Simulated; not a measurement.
Entries from a set of simulations; values are calculated unless marked as measured. Some values are withheld and marked by numbers in brackets.

### Structural relaxation of random alloy of the diamond Si-Ge line, x = 0.625 (64 atoms)

The cell holds 64 atoms: 40 Ge and 24 Si. Cell: a = 11.290 Å, b = 11.290 Å, c = 11.288 Å, α = 90.0°, β = 90.0°, γ = 90.0°. It derives from Si (diamond Si-Ge) and Ge, repeated 2×2×2. diamond Si-Ge: 64 atoms, 40 of 64 Si sites given to Ge at random, cell and internal coordinates interpolated linearly between the end members (Vegard's rule), displaced by a Gaussian of 0.02 Å. Lattice constants are starting values near those of PBE; then relaxed.

* method: Kohn-Sham DFT, PBE, PAW (set soft_2), plane waves (and 3 further levels or steps)
* program: unnamed code
* settings of one run: cutoff 420 eV, 1×1×1 k-mesh, Fermi-Dirac occupations, smearing width 0.025 eV, threads 4, repeats 1×1×1, PAW set soft 2
* cost: 7 runs, 14 min in all on 4 threads of Arm Neoverse V1, shared host (the runs of this entry)
* notes: One k-point samples the zone, so gaps and level spacings can miss the band edges. The host structure and its lattice constant were typed by rule, without a check against the phase diagram. Only the Γ point is sampled in the main run, in a cell whose shortest periodic width is 11 Å.
* energy change in the relaxation: -16.75 meV/atom
* r.m.s. displacement: [1]
* largest displacement: 0.095 Å
* free energy per atom: -2922.6528 eV/atom
* density: 4.131 g/cm³
* pressure: -0.008064 GPa
* r.m.s. force component: 0.00087 eV/Å
* spacing of highest filled and lowest empty level: 0.4085 eV
* wall time of the 7 DFT runs: 14 min

Q: Give the missing entries.

[1] r.m.s. displacement (Si3Ge5 (random alloy of the diamond Si-Ge line, x = 0.625)): 0.06 Å. Relaxation lowers the energy by 16.7 meV/atom and moves atoms by 0.06 Å r.m.s.; the r.m.s. force component goes from 0.37 to 8.7e-4 eV/Å. Displacements are taken in the final cell, so they leave out its strain. By the final cutoffs no bond was broken or made.

[Hosts, paths, dates, database ids (printed as entryN), source tags and the programs' standing remarks are cut or masked in the printed files.]
